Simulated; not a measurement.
## Cl on Mg(0001): change of the work function

Wanted: Δφ(θ) for Cl/Mg(0001), starting from the fcc site.

Method: plane-wave DFT, PBE, built-in PAW.

## 1. Starting point

The cell holds 4 atoms: 4 Mg. Cell: a = 3.210 Å, b = 3.210 Å, c = 25.820 Å, α = 90.0°, β = 90.0°, γ = 60.0°. Vacuum lies along c.

## 2. The clean slab

The bare slab comes first, as the zero from which every change is counted. The two lowest layers are held at bulk places and the upper ones relax. The dipole correction removes the false field that a one-sided slab makes across the periodic vacuum, so each face gets a flat vacuum level of its own.

File input.yaml:

```yaml
crystal:
  lattice:
    - [3.21, 0.0, 0.0]
    - [1.605, 2.7799415461, 0.0]
    - [0.0, 0.0, 25.81956]
  atoms:
    - { symbol: Mg, position: [0.6666666667, 0.6666666667, 0.3485729424] }
    - { symbol: Mg, position: [0.0, 0.0, 0.4495243141] }
    - { symbol: Mg, position: [0.6666666667, 0.6666666667, 0.5504756859] }
    - { symbol: Mg, position: [0.0, 0.0, 0.6514270576] }
kpoints:
  mp_grid: { grid: [11, 11, 1] }
hamiltonian:
  xc: pbe
scf:
  occupations: { method: fermi_dirac, width: 0.1 }
  convergence: { dr2_threshold: 1.0e-08 }
efield:
  axis: 3
  dipole_correction: true
  ramp_position: 0.97
  ramp_width: 0.06
relax:
  f_tol: 0.02
  max_steps: 60
  constraints: [{ sites: [0, 1] }]
output:
  write_potential: true
  write_density: true
  volumetric_format: npy
```

Run with:

```
$ dft run input.yaml --threads 4 --pin off --max-ram 12288MiB --backend cpu --events-out ev --progress --plain --runs-dir out
```

Numbers of over 12 decimals in the logs are rounded to 6 here.

Output:

```text
Engine: dft, aarch64-unknown-linux-gnu
Pseudopotentials: kind: paw
Pseudopotential: Mg, paw, valence charge 10, recommended cutoff 420 eV (normal), Mg.paw
Functional definition: PBE
  parameter kappa = 0.804
  parameter beta = 0.066725
  exchange = pbe_x(kappa = kappa, mu = beta*pi^2/3)
  correlation = pbe_c(beta = beta)
Crystal: 4 atoms, lattice volume = 230.404 Å³
Basis set: ecut = 420 eV, 4575 PW (Γ), exchange–correlation on 48×48×360 points (8 copies of the dense FFT grid, shifted against one another)
Bands: 24, of which v1, the nominal top of the filled ones, is band 20 counted from 1 (19 counted from 0)
Symmetry: 6 space group operations
k-points: 16 of 121 (time reversal used)
Non-local potential: Mg, projectors of the file, l = 0: 3, l = 1: 2, l = 2: 1
PAW form: soft (Blöchl's): semilocal exchange-correlation on the pseudo side does not see the compensation charge
PAW one-centre angular grid: Mg, 110 points (default); XC on 64 Gauss nodes
Initial density: superposition of atomic densities (neutral atoms: chi_scale 0, normalization atom), corrected by the library's trained network
Initial wavefunctions: pseudopotential atomic-orbital guess
Functional: x = pbe(κ = 0.804, μ = 0.219515), c = pbe(β = 0.066725)
SCF iter   1: F=—  HF=-7694.615949 eV  |F-HF|=—  |Δ(HF+E_count)|=         —  Δρ=6.55e-4  dr2=4.75e-3  ethr=1.77e-3  p=0.000 e·Å  D=2.46e-14 V/Å  ΔV_dip=-0.00 eV  dr2_dipole=9.28e-9  V_vac-E_F(+/−)=3.80/3.80 eV  ⟨swp⟩=8.5  Hψ=2045  notcnv=0
efield: sawtooth ramp at fractional position 0.9700 (set: `efield.ramp_position`, or a place that a band, a saddle search or an elastic batch's reference lends), width 0.0600; the density the first Hamiltonian is built on has a dipole p = 0.000 e·Å; the dipole correction subtracts the counter field D = 2.46e-14 V/Å, which shifts the + side's vacuum level by -0.00 eV against the − side's; the planar-averaged density in the ramp window peaks in size at 1.5e-5 e/Å³
preconditioner: auto → LDOS  [metal: Δε(μ)=0.078 eV  Ē_g=4.542 eV  σ=0.100 eV  W_gap=0.19  n_scr=16 (ndim 8)  ℏωp=6.9 eV  f_vac=0.528  D(μ)=2.18/eV (n_scr^D=10)  β→1.0]
SCF iter   2: F=—  HF=-7694.616687 eV  |F-HF|=—  |Δ(HF+E_count)|=   7.37e-4  Δρ=3.08e-4  dr2=8.63e-4  ethr=1.19e-5  p=0.000 e·Å  D=3.43e-6 V/Å  ΔV_dip=-0.00 eV  dr2_dipole=8.61e-9  V_vac-E_F(+/−)=3.77/3.77 eV  ⟨swp⟩=2.1  Hψ=596  notcnv=0
SCF iter   3: F=—  HF=-7694.616610 eV  |F-HF|=—  |Δ(HF+E_count)|=   7.67e-5  Δρ=1.09e-4  dr2=6.61e-5  ethr=2.16e-6  p=0.000 e·Å  D=8.36e-7 V/Å  ΔV_dip=-0.00 eV  dr2_dipole=1.13e-10  V_vac-E_F(+/−)=3.75/3.75 eV  ⟨swp⟩=2.0  Hψ=448  notcnv=0
SCF iter   4: F=—  HF=-7694.616631 eV  |F-HF|=—  |Δ(HF+E_count)|=   2.14e-5  Δρ=2.19e-5  dr2=5.85e-6  ethr=1.65e-7  p=-0.000 e·Å  D=-1.21e-7 V/Å  ΔV_dip=0.00 eV  dr2_dipole=2.75e-14  V_vac-E_F(+/−)=3.74/3.74 eV  ⟨swp⟩=2.0  Hψ=456  notcnv=0
SCF iter   5: F=—  HF=-7694.616616 eV  |F-HF|=—  |Δ(HF+E_count)|=   1.58e-5  Δρ=5.23e-6  dr2=4.10e-7  ethr=1.46e-8  p=-0.000 e·Å  D=-1.22e-7 V/Å  ΔV_dip=0.00 eV  dr2_dipole=1.83e-11  V_vac-E_F(+/−)=3.74/3.74 eV  ⟨swp⟩=2.0  Hψ=434  notcnv=0
SCF iter   6: F=—  HF=-7694.616616 eV  |F-HF|=—  |Δ(HF+E_count)|=   1.83e-7  Δρ=1.52e-6  dr2=2.32e-8  ethr=1.03e-9  p=-0.000 e·Å  D=-1.61e-8 V/Å  ΔV_dip=0.00 eV  dr2_dipole=1.80e-15  V_vac-E_F(+/−)=3.74/3.74 eV  ⟨swp⟩=2.0  Hψ=447  notcnv=0
SCF iter   7: F=-7694.616616 eV  HF=-7694.616616 eV  |F-HF|=2.29e-10  |Δ(HF+E_count)|=   8.78e-9  Δρ=3.70e-7  dr2=7.76e-10  ethr=2.50e-11  p=0.000 e·Å  D=9.60e-9 V/Å  ΔV_dip=-0.00 eV  dr2_dipole=1.35e-15  V_vac-E_F(+/−)=3.74/3.74 eV  ⟨swp⟩=8.4  Hψ=2135  notcnv=0
SCF 1 converged in 7 iterations: F = -7694.616616 eV  dr2 = 7.76e-10
  greatest PAW one-centre occupation: 1.000 electrons in one spin orbital (limit 2), on the Mg atom at site 2 (counted from 0), in its partial waves of l = 0
relax step   1: F+E_penalty+E_count = -7694.61661582 eV  Δ(F+E_penalty+E_count) = +0.000e0 eV  max|allowed force component| = 4.036e-2 eV/Å  Δτ_max = 0.0000 Å  (7 SCF iters, accepted)
Initial density: handed on by an earlier stage of this run
Initial wavefunctions: those handed on with the density
iter 1 solved again at ethr=4.83e-6 eV; its pass at ethr=3.10e-3 eV (dr2=1.93e-3 eV) is discarded
SCF iter   1: F=—  HF=-7694.617100 eV  |F-HF|=—  |Δ(HF+E_count)|=         —  Δρ=2.10e-4  dr2=1.11e-3  ethr=4.83e-6  p=0.000 e·Å  D=1.65e-8 V/Å  ΔV_dip=-0.00 eV  dr2_dipole=1.53e-4  V_vac-E_F(+/−)=3.74/3.74 eV  ⟨swp⟩=2.9  Hψ=1357  notcnv=0
efield: sawtooth ramp at fractional position 0.9700 (set: `efield.ramp_position`, or a place that a band, a saddle search or an elastic batch's reference lends), width 0.0600; the density the first Hamiltonian is built on has a dipole p = 0.000 e·Å; the dipole correction subtracts the counter field D = 1.65e-8 V/Å, which shifts the + side's vacuum level by -0.00 eV against the − side's; the planar-averaged density in the ramp window peaks in size at 6.6e-7 e/Å³
preconditioner: auto → LDOS  [metal: Δε(μ)=0.085 eV  Ē_g=4.534 eV  σ=0.100 eV  W_gap=0.21  n_scr=16 (ndim 8)  ℏωp=6.9 eV  f_vac=0.535  D(μ)=2.17/eV (n_scr^D=10)  β→1.0]
SCF iter   2: F=—  HF=-7694.617037 eV  |F-HF|=—  |Δ(HF+E_count)|=   6.33e-5  Δρ=7.59e-5  dr2=4.51e-5  ethr=2.79e-6  p=0.000 e·Å  D=9.41e-5 V/Å  ΔV_dip=-0.00 eV  dr2_dipole=6.99e-6  V_vac-E_F(+/−)=3.74/3.74 eV  ⟨swp⟩=1.9  Hψ=415  notcnv=0
SCF iter   3: F=—  HF=-7694.617062 eV  |F-HF|=—  |Δ(HF+E_count)|=   2.52e-5  Δρ=2.56e-5  dr2=1.00e-5  ethr=1.13e-7  p=0.000 e·Å  D=6.01e-5 V/Å  ΔV_dip=-0.00 eV  dr2_dipole=4.12e-7  V_vac-E_F(+/−)=3.74/3.74 eV  ⟨swp⟩=2.0  Hψ=460  notcnv=0
SCF iter   4: F=—  HF=-7694.617064 eV  |F-HF|=—  |Δ(HF+E_count)|=   2.04e-6  Δρ=4.04e-6  dr2=6.36e-8  ethr=2.51e-8  p=0.000 e·Å  D=4.40e-5 V/Å  ΔV_dip=-0.00 eV  dr2_dipole=1.93e-11  V_vac-E_F(+/−)=3.74/3.74 eV  ⟨swp⟩=2.0  Hψ=436  notcnv=0
SCF iter   5: F=—  HF=-7694.617039 eV  |F-HF|=—  |Δ(HF+E_count)|=   2.53e-5  Δρ=9.40e-7  dr2=5.84e-9  ethr=2.50e-11  p=0.000 e·Å  D=2.81e-5 V/Å  ΔV_dip=-0.00 eV  dr2_dipole=7.26e-10  V_vac-E_F(+/−)=3.74/3.74 eV  ⟨swp⟩=9.8  Hψ=2294  notcnv=0
SCF iter   6: F=-7694.617039 eV  HF=-7694.617039 eV  |F-HF|=1.33e-10  |Δ(HF+E_count)|=   4.77e-9  Δρ=2.32e-7  dr2=1.99e-10  ethr=1.46e-11  p=0.000 e·Å  D=2.11e-5 V/Å  ΔV_dip=-0.00 eV  dr2_dipole=1.77e-11  V_vac-E_F(+/−)=3.74/3.74 eV  ⟨swp⟩=5.9  Hψ=2037  notcnv=0
SCF 2 converged in 6 iterations: F = -7694.617039 eV  dr2 = 1.99e-10
  greatest PAW one-centre occupation: 1.000 electrons in one spin orbital (limit 2), on the Mg atom at site 1 (counted from 0), in its partial waves of l = 0
relax step   2: F+E_penalty+E_count = -7694.61703858 eV  Δ(F+E_penalty+E_count) = -4.228e-4 eV  max|allowed force component| = 4.885e-3 eV/Å  Δτ_max = 0.0223 Å  (6 SCF iters, accepted)
NSCF: frozen V_eff on 16 k-points
the band table was solved once a step of the walk had ended and its energy, with any forces and stress, was formed, with the checks that follow a solve (2001 applications of the Hamiltonian). They found nothing against the state; the energy, forces and stress were not computed again (output.eigenvalues in the input reference)
WARN: The output density's exchange-correlation potential varies sharply where the density is thin. Do not read a vacuum level from v_tot or v_xc, or from such a field of the output density. On a cell that repeats whose density bears no net charge and no dipole along the vacuum's axis use v_es (v_loc + v_h of the components); under efield.dipole_correction with no amplitude use v_es + v_field, which holds any externa [...]
SCF converged after 6 iterations
Free energy (F): -7694.617039 eV
Harris-Foulkes:  -7694.617039 eV  (|F-HF|=1.33e-10)
Internal energy: -7694.548591 eV  (E = F + TS)
E sigma→0 (E₀):  -7694.582815 eV
Entropy (-TS):   -0.068447 eV (-17.112 meV/atom)
Fermi energy:    0.051746 eV
Dipole field:    D = 0.000016 V/Å  (p = 0.000020 e·Å, saw-weighted, corrected)
Work function:   Φ+ = 3.7399 eV   Φ− = 3.7403 eV
Levels:          The Fermi level and band energies are counted from a zero that moves with the ramp; work functions are not
--- Per-component energies (eV) ---
  E_band       = -1653.658232
  E_kinetic    = 297.629112
  E_local      = -32241.781260  (includes V_loc(G=0)·N_el)
  E_nonlocal   = 383.019245
  E_hartree    = 15083.176660
  E_xc         = -112.176668
  E_vxc        = -144.635939  (∫ρ·V_xc dr)
  E_paw        = -1170.624792  (= ΣΔE_a)
  E_vpaw       = -114.244113  (= ΣTr[D̂ρ^β])
  E_aug_tail   = -0.000015  (compensation charges beyond the density's cutoff)
  E_efield     = 0.000000  (sawtooth field / dipole correction)
  E_vefield    = 0.000006  (∫n·V_field dr)
  E_ewald      = 10066.209125
  E_smearing   = -0.068447  (= −TS)
  E_closure    = -0.000000  (closes the sum)
  Σ components = -7694.617039   (vs F -7694.617039, Δ=0.00e0)
--- Forces (eV/Å), atoms counted from 1 ---
  atom   1  Mg    -0.00000000     0.00000000    -0.00894661
  atom   2  Mg     0.00000000    -0.00000000     0.01116289
  atom   3  Mg    -0.00000000     0.00000000    -0.00488516
  atom   4  Mg     0.00000000    -0.00000000     0.00266766
  max |Σ_I F_I| component: 1.22e-6 eV/Å
--- Band table (eV; the first three rows and the last of 16) ---
  k-point 0: bands = [... 16 lower, -6.5057, -5.7031, -4.4229, -2.6644, -0.9124, 1.2835, 2.8496, 3.6920]
  k-point 1: bands = [... 16 lower, -6.3442, -5.5428, -4.2640, -2.5063, -0.7623, 1.4350, 3.0041, 3.8486]
  k-point 2: bands = [... 16 lower, -5.8618, -5.0635, -3.7891, -2.0349, -0.3119, 1.8822, 3.4604, 4.3131]
  k-point 15: bands = [... 16 lower, -0.7545, -0.7329, -0.0387, -0.0040, 0.8663, 1.1127, 1.2950, 2.1957]
--- Relaxed structure (2 steps of the walk, 2 accepted, 0 SCFs on fresh bases) ---
  F+E_penalty+E_count = -7694.61703858 eV   max|allowed force component| = 4.885e-3 eV/Å
  atoms:
    - { symbol: Mg, position: [0.666667, 0.666667, 0.348573] }
    - { symbol: Mg, position: [0.0, 0.0, 0.449524] }
    - { symbol: Mg, position: [0.666667, 0.666667, 0.549613] }
    - { symbol: Mg, position: [0, 0, 0.650761] }
```

Wall time 3.3 s (4 threads of Arm Neoverse V2, shared host); peak memory 0.47 GiB.

Relaxation path:

| step | energy less that of the first step (eV) | largest force component (eV/Å) |
| --- | --- | --- |
| 1 | 0.0000 | 0.0404 |
| 2 | -0.0004 | 0.0049 |

Forces are held to the 6 operations that the run works with; a distortion that breaks them can't arise in this run.

The atoms that moved most (Å):

| atom | dx | dy | dz | length |
| --- | --- | --- | --- | --- |
| Mg3 | 0.000 | 0.000 | -0.022 | 0.022 |
| Mg4 | 0.000 | 0.000 | -0.017 | 0.017 |

Final coordinates:

```xyz
4
Lattice="3.2100 0.0000 0.0000 1.6050 2.7799 0.0000 0.0000 0.0000 25.8196" Properties=species:S:1:pos:R:3
Mg    3.2100    1.8533    9.0000
Mg    0.0000    0.0000   11.6065
Mg    3.2100    1.8533   14.1908
Mg    0.0000    0.0000   16.8024
```

Numbers from this step:

```yaml
energy_at_zero_smearing: -7694.5828 eV
work_function_upper_face: 3.740 eV
dipole_along_the_normal: 2.02e-5 e·Å
```

Running mean over 2.60652 Å of the planar mean; the ramp of the sawtooth is left out. Electron's electrostatic potential energy less the Fermi level against z:

z (Å), electron's electrostatic potential energy less the Fermi level (eV) and a bar from the least value:
```
      3.5       3.74 ##############################
      4.0       3.74 ##############################
      4.5       3.74 ##############################
      5.0       3.72 ##############################
      5.5       3.69 ##############################
      6.0       3.59 #############################
      6.5       3.31 ############################
      7.0       2.56 #########################
      7.5       0.66 ##################
      8.0      -2.10 ########
      8.5      -3.57 ##
      9.0      -4.00 
      9.5      -4.05 
     10.0      -4.02 
     10.5      -4.01 
     11.0      -4.01 
     11.5      -4.01 
     12.0      -4.02 
     12.5      -4.08 
     13.0      -4.11 
     13.5      -4.05 
     14.0      -4.01 
     14.5      -4.00 
     15.0      -3.99 
     15.5      -3.98 #
     16.0      -4.01 
     16.5      -4.05 
     17.0      -3.90 #
     17.5      -3.19 ####
     18.0      -1.07 ############
     18.5       1.62 ######################
     19.0       2.94 ###########################
     19.5       3.46 #############################
     20.0       3.64 ##############################
     20.5       3.71 ##############################
     21.0       3.73 ##############################
     21.5       3.74 ##############################
     22.0       3.74 ##############################
     22.5       3.74 ##############################
```

The relaxation took 2 steps and lowered the energy by 4.2e-4 eV; the largest force on the free atoms ends at 0.0049 eV/Å.

The work function of the upper face is 3.74 eV.

(Continued in part 2 of 5.)

[Logs are printed without paths, hosts, clocks, repeated set-up lines and the standing remarks that a program may print on its own settings, such as how far it seeks lower states.]

[Hosts, paths, dates, database ids (printed as entryN), source tags and the programs' standing remarks are cut or masked in the printed files.]

[Maps of the electrostatic potential energy from the program leave out the sawtooth potential of an applied field or a dipole correction, so their vacuum need not be flat; planar profiles and work functions include it.]
